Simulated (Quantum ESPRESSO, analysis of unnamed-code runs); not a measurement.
# Vibrations at Be_B in BN (F-43m) from displaced atoms (Quantum ESPRESSO), part 2 of 2

Aim: the highest vibrational modes at Be_B in BN (F-43m), charge −1, from forces under small displacements. Model: a cell of 64 host atoms with 1 B taken out and 1 Be put in.

Quantum ESPRESSO 7.5; Quantum ESPRESSO plane-wave DFT, PBE, PseudoDojo 0.4.1 SR PBE standard potentials; relaxation and finite-displacement force constants of a defect supercell.

So far: The structure; Relaxation.

### 2. Relaxation (continued)

Level of this step: Quantum ESPRESSO plane-wave DFT, PBE, PseudoDojo 0.4.1 SR PBE standard potentials; relaxation of all atoms of a defect supercell at fixed charge in a uniform background (Quantum ESPRESSO).

The steps of the relaxation:

| step | energy less that of the first step (eV) |
| --- | --- |
| 0 | 0.0000 |
| 1 | -1.1167 |
| 2 | -1.2156 |
| 3 | -1.2353 |
| 4 | -1.2411 |
| 5 | -1.2420 |
| 6 | -1.2426 |
| 7 | -1.2427 |

The atoms that moved most (Å):

| atom | dx | dy | dz | length |
| --- | --- | --- | --- | --- |
| N53 | 0.067 | -0.041 | -0.077 | 0.110 |
| N31 | -0.056 | 0.040 | -0.047 | 0.083 |
| N46 | 0.024 | 0.050 | 0.054 | 0.078 |
| N8 | -0.052 | -0.033 | 0.046 | 0.077 |
| B42 | 0.044 | 0.013 | -0.008 | 0.047 |
| N7 | 0.022 | 0.008 | 0.036 | 0.043 |
| B43 | 0.026 | -0.015 | 0.029 | 0.041 |
| B12 | 0.009 | -0.036 | 0.009 | 0.039 |

First to last step the energy falls by 1.243 eV; the largest move, 0.11 Å, is that of N53.

### 3. Displaced atoms

Forces at +u and −u give one row of force constants by a central difference; the threshold is tighter, since small differences of forces are read.

5 atoms, the light atom and those nearest to it (N8, N31, N46, N53 and Be57) are moved by ±0.015 Å along x, y and z, one at a time: 30 runs. The first:

File pw.in:

```
&CONTROL
  calculation = 'scf'
  prefix = 'pwscf'
  outdir = './tmp'
  pseudo_dir = './pseudo'
  tprnfor = .true.
  disk_io = 'low'
/
&SYSTEM
  ibrav = 0
  nat = 64
  ntyp = 3
  ecutwfc = 88
  nbnd = 137
  occupations = 'smearing'
  smearing = 'fd'
  degauss = 0.00073499
  tot_charge = -1
  nosym = .true.
/
&ELECTRONS
  conv_thr = 1d-09
  electron_maxstep = 100
  mixing_beta = 0.5
  startingpot = 'file'
  startingwfc = 'file'
/
ATOMIC_SPECIES
B     10.8100 B.upf
N     14.0070 N.upf
Be     9.0122 Be.upf
CELL_PARAMETERS angstrom
   7.2467188613    0.0000000000    0.0000000000
   0.0000000000    0.0000000000   -7.2467188613
   0.0000000000    7.2467188613    0.0000000000
ATOMIC_POSITIONS crystal
B     -0.0006906422    0.0001363188   -0.0002041400
B     -0.0011296678    0.2502786256    0.2499321011
[... 5 atom lines left out ...]
N      0.3693550640    0.3681227818    0.3678050086
[... 22 atom lines left out ...]
N      0.3672912507    0.6322055270    0.6318711877
[... 14 atom lines left out ...]
N      0.6313506825    0.3680863086    0.6318129341
[... 6 atom lines left out ...]
N      0.6313767368    0.6321887157    0.3677405706
[... 3 atom lines left out ...]
Be     0.4993442169    0.5002015178    0.4998255552
[... 1 atom line left out ...]
B      0.7490220968    0.4974624390    0.7494955584
[... 4 atom lines left out ...]
N      0.8742463466    0.8750678733    0.8747497416
K_POINTS gamma
```

Launch:

```
> OMP_NUM_THREADS=1 mpirun -n 4 pw.x -in pw.in > pw.out
```

Log:

```text
[shortened: banners, details of potentials and solvers, and blank lines are left out]
[banner, memory and clock lines left out]
     gamma-point specific algorithms are used
     bravais-lattice index     =            0
     lattice parameter (alat)  =      13.6943  a.u.
     unit-cell volume          =    2568.1527 (a.u.)^3
     number of atoms/cell      =           64
     number of atomic types    =            3
     number of electrons       =       258.00
     number of Kohn-Sham states=          137
     kinetic-energy cutoff     =      88.0000  Ry
     charge density cutoff     =     352.0000  Ry
     scf convergence threshold =      1.0E-09
     mixing beta               =       0.5000
     number of iterations used =            8  plain     mixing
     Exchange-correlation= PBE
                           (   1   4   3   4   0   0   0)
     crystal axes: (cart. coord. in units of alat)
               a(1) = (   1.000000   0.000000   0.000000 )
[...]
The initial density is read from file :
     ./tmp/pwscf.save/charge-density
     Self-consistent Calculation
     iteration #  1     ecut=    88.00 Ry     beta= 0.50
     total energy              =    -878.64411056 Ry
     estimated scf accuracy    <       0.01583160 Ry
     iteration #  2     ecut=    88.00 Ry     beta= 0.50
[...]
total energy              =    -878.64752821 Ry
     estimated scf accuracy    <       0.00000002 Ry
     iteration #  8     ecut=    88.00 Ry     beta= 0.50
[...]
k = 0.0000 0.0000 0.0000 ( 17913 PWs)   bands (ev):
   -85.3246  -9.1084  -7.2207  -7.2203  -7.1743  -7.1737  -7.1720  -6.9214
[...]
the Fermi energy is    11.6086 ev
!    total energy              =    -878.64752822 Ry
     estimated scf accuracy    <          8.4E-10 Ry
[...]
convergence has been achieved in   8 iterations
     Forces acting on atoms (cartesian axes, Ry/au):
     atom    1 type  1   force =    -0.00015469    0.00012711   -0.00004341
[...]
Total force =     0.024168     Total SCF correction =     0.000054
```

Force on Be57 when it is itself moved (eV/Å):

| move | Fx | Fy | Fz |
| --- | --- | --- | --- |
| −x | 0.3422 | -0.0027 | 0.0067 |
| +x | -0.3475 | -0.0024 | 0.0066 |
| −y | -0.0026 | 0.3423 | 0.0067 |
| +y | -0.0024 | -0.3474 | 0.0066 |
| −z | -0.0024 | -0.0025 | 0.3515 |
| +z | -0.0026 | -0.0026 | -0.3383 |

### 4. The modes

The force constants among the moved atoms are symmetrised, corrected on the diagonal by the sum over all atoms, weighted by the masses and diagonalised.

Frequencies (cm⁻¹): 625, 625, 625, 836, 836, 836, 864, 887, 887, 888, 888, 888, 964, 965, 965.

The highest, neighbours within 1.3 cm⁻¹ together:

| mode (cm⁻¹) | modes | mostly on | share |
| --- | --- | --- | --- |
| 964 | 3 | Be57 | 0.56 |
| 888 | 5 | 4 N atoms | 1.00 |
| 864 | 1 | 4 N atoms | 1.00 |
| 836 | 3 | 4 N atoms | 1.00 |

### 5. Outcome

* atoms displaced: 5
* highest modes: 964 (3 modes), 888 (5 modes), 864, 836 (3 modes) cm⁻¹
* highest mode lies on: Be57, share 0.56

The highest mode lies at 964 cm⁻¹, with a share of 0.56 on Be57. In the relaxed cell the nearest neighbours of Be57 are N31 at 1.66 Å, N53 at 1.66 Å and N46 at 1.66 Å. The host's spectrum isn't part of this session; modes inside it are discrete here only because the other atoms are held. Limits: harmonic modes at zero temperature, one cell at the zone centre, and PBE's own bond lengths, which move frequencies by a few per cent; hydrogen in a bridge or a short hydrogen bond is strongly anharmonic, and modes on the outer displaced atoms depend on the cut.

[Logs are printed without paths, hosts, clocks, repeated set-up lines and the standing remarks that a program may print on its own settings, such as how far it seeks lower states.]

[Hosts, paths, dates, database ids (printed as entryN), source tags and the programs' standing remarks are cut or masked in the printed files.]
